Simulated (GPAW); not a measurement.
# How the plane-wave cutoff moves the magnetism of free-standing square Fe monolayer, spacing 2.52 A, part 2 of 2

Two starts of free-standing square Fe monolayer, spacing 2.52 A are run at each rung of the plane-wave cutoff. Which rung is enough?

GPAW 26.7.0; LDA; plane waves with GPAW's PAW setups, scalar-relativistic.

So far, largest spin moment in the augmentation sphere (μB): step 2 (rung 1 (250 eV), start ferro +) 2.87; step 5 (rung 2 (325 eV), start antiferro q=(0,1/2,0) +-) 2.66; step 6 (rung 3 (400 eV), start ferro +) 2.88; step 7 (rung 3 (400 eV), start antiferro q=(0,1/2,0) +-) 2.67; step 8 (rung 4 (500 eV), start ferro +) 2.88.

### 9. Rung 4 (500 eV), start antiferro q=(0,1/2,0) +-

The input, order2.py:

```python
import json
import numpy as np
from ase import Atoms
from ase.parallel import paropen, parprint
from gpaw import GPAW

atoms = Atoms(['Fe', 'Fe'],
    cell=[[2.52, 0.0, 0.0],
         [0.0, 5.04, 0.0],
         [0.0, 0.0, 14.0]],
    scaled_positions=[[0.0, 0.0, 0.5],
         [0.0, 0.5, 0.5]],
    pbc=True,
    magmoms=[2.8, -2.8])
atoms.calc = GPAW(mode={'name': 'pw', 'ecut': 500},
    xc='LDA',
    kpts={'size': (10, 5, 1), 'gamma': True},
    occupations={'name': 'fermi-dirac', 'width': 0.05},
    convergence={'density': 1e-05, 'energy': 1e-05},
    maxiter=200,
    symmetry={'tolerance': 1e-4},
    txt='order2.txt')
e = atoms.get_potential_energy(force_consistent=True)
res = {'free_energy': e, 'energy_sigma0': atoms.get_potential_energy(), 'fermi_energy': atoms.calc.get_fermi_level()}
res['moments'] = atoms.get_magnetic_moments().tolist()
res['total'] = atoms.get_magnetic_moment()
parprint('site moments (muB):', np.round(res['moments'], 3))
parprint(f"total moment: {res['total']:.3f} muB")
parprint(f'free energy: {e:.6f} eV')
atoms.calc.write('order2.gpw')
with paropen('results.json', 'w') as f:
    json.dump(res, f)
```

Run with:

```
$ OMP_NUM_THREADS=1 python3 order2.py > order2.log
```

What it wrote:

```text
site moments (muB): [ 2.673 -2.673]
total moment: 0.000 muB
free energy: -14.497845 eV

--- order2.txt ---
Input parameters:
  mode=PW(ecut=500),
  convergence={'density': 1e-05, 'energy': 1e-05},
  kpts=MonkhorstPack(size=(10, 5, 1), gamma=True),
  maxiter=200,
  occupations=Occupations(name='fermi-dirac', width=0.05),
  symmetry=Symmetry(tolerance=0.0001),
  xc=XC(name='LDA')

Diagonalizing LCAO Hamiltonian
[...]
|          3 |        -5.265 |     1.000 |        -5.265 |     1.000 |
|          4 |        -4.197 |     1.000 |        -4.197 |     1.000 |
[...]
|         10 |        -1.763 |     0.000 |        -1.763 |     0.000 |
|         11 |        -1.412 |     0.000 |        -1.412 |     0.000 |
|         12 |        -1.311 |     0.000 |        -1.311 |     0.000 |
|         13 |         1.561 |     0.000 |         1.666 |     0.000 |

No gap
No difference between direct/indirect transitions


[key lines of the parts left out:]
Free energy:     -14.497845
Converged in 23 steps
dipole moment: (-12.301974, -12.301998, -0.000140)  # |e|*Ang
Fermi level: -2.573
```

It took 53 s on 1 MPI rank of Intel Xeon Platinum 8488C (Sapphire Rapids), shared host; peak memory 0.24 GiB.

Numbers from this step:

| Property | Result |
| --- | --- |
| magnetization | 0 μB |
| final state | antiferromagnetic |
| largest moment | 2.673 μB |

This start lies +183.1 meV a seeded atom from the first, a change of +0.8 meV since rung 3; its largest moment is 2.67 μB.

### 10. Rung 5 (650 eV), start ferro +

The input, order1.py:

```python
import json
import numpy as np
from ase import Atoms
from ase.parallel import paropen, parprint
from gpaw import GPAW

atoms = Atoms(['Fe'],
    cell=[[2.52, 0.0, 0.0],
         [0.0, 2.52, 0.0],
         [0.0, 0.0, 14.0]],
    scaled_positions=[[0.0, 0.0, 0.5]],
    pbc=True,
    magmoms=[2.8])
atoms.calc = GPAW(mode={'name': 'pw', 'ecut': 650},
    xc='LDA',
    kpts={'size': (10, 10, 1), 'gamma': True},
    occupations={'name': 'fermi-dirac', 'width': 0.05},
    convergence={'density': 1e-05, 'energy': 1e-05},
    maxiter=200,
    symmetry={'tolerance': 1e-4},
    txt='order1.txt')
e = atoms.get_potential_energy(force_consistent=True)
res = {'free_energy': e, 'energy_sigma0': atoms.get_potential_energy(), 'fermi_energy': atoms.calc.get_fermi_level()}
res['moments'] = atoms.get_magnetic_moments().tolist()
res['total'] = atoms.get_magnetic_moment()
parprint('site moments (muB):', np.round(res['moments'], 3))
parprint(f"total moment: {res['total']:.3f} muB")
parprint(f'free energy: {e:.6f} eV')
atoms.calc.write('order1.gpw')
with paropen('results.json', 'w') as f:
    json.dump(res, f)
```

Run with:

```
$ OMP_NUM_THREADS=1 python3 order1.py > order1.log
```

What it wrote:

```text
site moments (muB): [2.878]
total moment: 3.077 muB
free energy: -7.443526 eV

--- order1.txt ---
Input parameters:
  mode=PW(ecut=650),
  convergence={'density': 1e-05, 'energy': 1e-05},
  kpts=MonkhorstPack(size=(10, 10, 1), gamma=True),
  maxiter=200,
  occupations=Occupations(name='fermi-dirac', width=0.05),
  symmetry=Symmetry(tolerance=0.0001),
  xc=XC(name='LDA')

Diagonalizing LCAO Hamiltonian
[...]
|          3 |        -4.023 |     1.000 |        -2.032 |     0.000 |
|          4 |        -4.023 |     1.000 |        -1.236 |     0.000 |
|          5 |        -3.472 |     1.000 |        -1.236 |     0.000 |
|          6 |        -2.406 |     0.009 |        -0.471 |     0.000 |
|          7 |         1.489 |     0.000 |         1.615 |     0.000 |
|          8 |         2.593 |     0.000 |         2.647 |     0.000 |

No gap
No difference between direct/indirect transitions


[key lines of the parts left out:]
Free energy:      -7.443526
Converged in 19 steps
dipole moment: (-6.139093, -6.139093, -0.000070)  # |e|*Ang
Fermi level: -2.639
```

Run time: 19 s. Hardware: 1 MPI rank; peak memory 0.2 GiB.

Read from the output:

- magnetization: 3.077 μB
- final state: ferromagnetic
- largest moment: 2.878 μB

The largest moment is that of rung 4, at 1.3 times its CPU time.

### 11. Rung 5 (650 eV), start antiferro q=(0,1/2,0) +-

order2.py is the script of step 9 with these lines changed:

```diff
@@ -14,3 +14,3 @@
     magmoms=[2.8, -2.8])
-atoms.calc = GPAW(mode={'name': 'pw', 'ecut': 500},
+atoms.calc = GPAW(mode={'name': 'pw', 'ecut': 650},
     xc='LDA',
```

Run with:

```
$ OMP_NUM_THREADS=1 python3 order2.py > order2.log
```

What it wrote:

```text
site moments (muB): [ 2.674 -2.674]
total moment: 0.000 muB
free energy: -14.520506 eV

--- order2.txt ---
Input parameters:
  mode=PW(ecut=650),
  convergence={'density': 1e-05, 'energy': 1e-05},
  kpts=MonkhorstPack(size=(10, 5, 1), gamma=True),
  maxiter=200,
  occupations=Occupations(name='fermi-dirac', width=0.05),
  symmetry=Symmetry(tolerance=0.0001),
  xc=XC(name='LDA')

Diagonalizing LCAO Hamiltonian
[...]
|          3 |        -5.266 |     1.000 |        -5.266 |     1.000 |
|          4 |        -4.196 |     1.000 |        -4.196 |     1.000 |
[...]
|         10 |        -1.765 |     0.000 |        -1.765 |     0.000 |
|         11 |        -1.413 |     0.000 |        -1.413 |     0.000 |
|         12 |        -1.312 |     0.000 |        -1.312 |     0.000 |
|         13 |         1.666 |     0.000 |         1.667 |     0.000 |

No gap
No difference between direct/indirect transitions


[key lines of the parts left out:]
Free energy:     -14.520506
Converged in 22 steps
dipole moment: (-12.303798, -12.303825, -0.000140)  # |e|*Ang
Fermi level: -2.574
```

The job ended after 61 s (1 MPI rank; peak memory 0.29 GiB).

Numbers from this step:

```yaml
magnetization: 0 μB
final_state: antiferromagnetic
largest_moment: 2.674 μB
```

This start lies +183.3 meV a seeded atom from the first, a change of +0.1 meV since rung 4; its largest moment is 2.67 μB.

### 12. Rung 6 (800 eV), start ferro +

order1.py is the script of step 10 with these lines changed:

```diff
@@ -13,3 +13,3 @@
     magmoms=[2.8])
-atoms.calc = GPAW(mode={'name': 'pw', 'ecut': 650},
+atoms.calc = GPAW(mode={'name': 'pw', 'ecut': 800},
     xc='LDA',
```

Run with:

```
$ OMP_NUM_THREADS=1 python3 order1.py > order1.log
```

What it wrote:

```text
site moments (muB): [2.88]
total moment: 3.077 muB
free energy: -7.466174 eV

--- order1.txt ---
Input parameters:
  mode=PW(ecut=800),
  convergence={'density': 1e-05, 'energy': 1e-05},
  kpts=MonkhorstPack(size=(10, 10, 1), gamma=True),
  maxiter=200,
  occupations=Occupations(name='fermi-dirac', width=0.05),
  symmetry=Symmetry(tolerance=0.0001),
  xc=XC(name='LDA')

Diagonalizing LCAO Hamiltonian
[...]
|          3 |        -4.024 |     1.000 |        -2.032 |     0.000 |
|          4 |        -4.024 |     1.000 |        -1.237 |     0.000 |
|          5 |        -3.473 |     1.000 |        -1.237 |     0.000 |
|          6 |        -2.405 |     0.009 |        -0.473 |     0.000 |
|          7 |         1.492 |     0.000 |         1.618 |     0.000 |
|          8 |         2.589 |     0.000 |         2.642 |     0.000 |

No gap
No difference between direct/indirect transitions


[key lines of the parts left out:]
Free energy:      -7.466174
Converged in 20 steps
dipole moment: (-6.140390, -6.140390, -0.000070)  # |e|*Ang
Fermi level: -2.638
```

Elapsed: 35 s, on 1 MPI rank; peak memory 0.23 GiB.

Numbers from this step:

```
magnetization  : 3.077 μB
final state    : ferromagnetic
largest moment : 2.880 μB
```

The largest moment is that of rung 5, at 1.8 times its CPU time.

### 13. Rung 6 (800 eV), start antiferro q=(0,1/2,0) +-

order2.py is the script of step 11 with these lines changed:

```diff
@@ -14,3 +14,3 @@
     magmoms=[2.8, -2.8])
-atoms.calc = GPAW(mode={'name': 'pw', 'ecut': 650},
+atoms.calc = GPAW(mode={'name': 'pw', 'ecut': 800},
     xc='LDA',
```

Run with:

```
$ OMP_NUM_THREADS=1 python3 order2.py > order2.log
```

What it wrote:

```text
site moments (muB): [ 2.675 -2.675]
total moment: -0.000 muB
free energy: -14.565586 eV

--- order2.txt ---
Input parameters:
  mode=PW(ecut=800),
  convergence={'density': 1e-05, 'energy': 1e-05},
  kpts=MonkhorstPack(size=(10, 5, 1), gamma=True),
  maxiter=200,
  occupations=Occupations(name='fermi-dirac', width=0.05),
  symmetry=Symmetry(tolerance=0.0001),
  xc=XC(name='LDA')

Diagonalizing LCAO Hamiltonian
[...]
|          3 |        -5.265 |     1.000 |        -5.265 |     1.000 |
|          4 |        -4.194 |     1.000 |        -4.194 |     1.000 |
[...]
|         10 |        -1.764 |     0.000 |        -1.764 |     0.000 |
|         11 |        -1.414 |     0.000 |        -1.414 |     0.000 |
|         12 |        -1.312 |     0.000 |        -1.312 |     0.000 |
|         13 |         1.668 |     0.000 |         1.661 |     0.000 |

No gap
No difference between direct/indirect transitions


[key lines of the parts left out:]
Free energy:     -14.565586
Converged in 24 steps
dipole moment: (-12.306371, -12.306398, -0.000140)  # |e|*Ang
Fermi level: -2.574
```

It took 1.8 min on 1 MPI rank; peak memory 0.37 GiB.

Read from the output:

- magnetization: 0 μB
- final state: antiferromagnetic
- largest moment: 2.675 μB

This start lies +183.4 meV a seeded atom from the first, a change of +0.1 meV since rung 5; its largest moment is 2.68 μB.

### 14. Side by side

Ladder, by row:

| rung | cutoff (eV) | state from the first start | state from the second start | second less first (meV a seeded atom) | moment, first (μB) | moment, second (μB) | CPU time (s) |
| --- | --- | --- | --- | --- | --- | --- | --- |
| 1 | 250 | ferromagnetic | antiferromagnetic | 181 | 2.868 | 2.663 | 22.35 |
| 2 | 325 | ferromagnetic | antiferromagnetic | 181.1 | 2.87 | 2.664 | 38.91 |
| 3 | 400 | ferromagnetic | antiferromagnetic | 182.3 | 2.876 | 2.671 | 42.53 |
| 4 | 500 | ferromagnetic | antiferromagnetic | 183.1 | 2.877 | 2.673 | 68.13 |
| 5 | 650 | ferromagnetic | antiferromagnetic | 183.3 | 2.878 | 2.674 | 80.01 |
| 6 | 800 | ferromagnetic | antiferromagnetic | 183.4 | 2.88 | 2.675 | 141.2 |

### 15. What came out

- range of the moment in the table, first start: 2.87 to 2.88 μB
- range of CPU time: 22 s to 2.4 min
- range of the energy difference: 181 to 183 meV a seeded atom
- first rung from which all stay within 9.2 meV of the last: 1

In words: From rung 1 on the result stays within 2.4 meV of the last rung, inside the margin of 9.2 meV set for it, at 16 % of the last rung's cost. The first start ends lower on every rung of the table; whether functional and cell give the true order is another question.

[Logs and program files are shortened in this print: banners, set-up blocks, solver, clock and traceback lines can be left out without a mark of their own.]

[Logs are printed without paths, hosts, clocks, repeated set-up lines and the standing remarks that a program may print on its own settings, such as how far it seeks lower states.]

[Hosts, paths, dates, database ids (printed as entryN), source tags and the programs' standing remarks are cut or masked in the printed files.]

[Where a cell is said to come from a database of computed structures, the database is the Materials Project.]
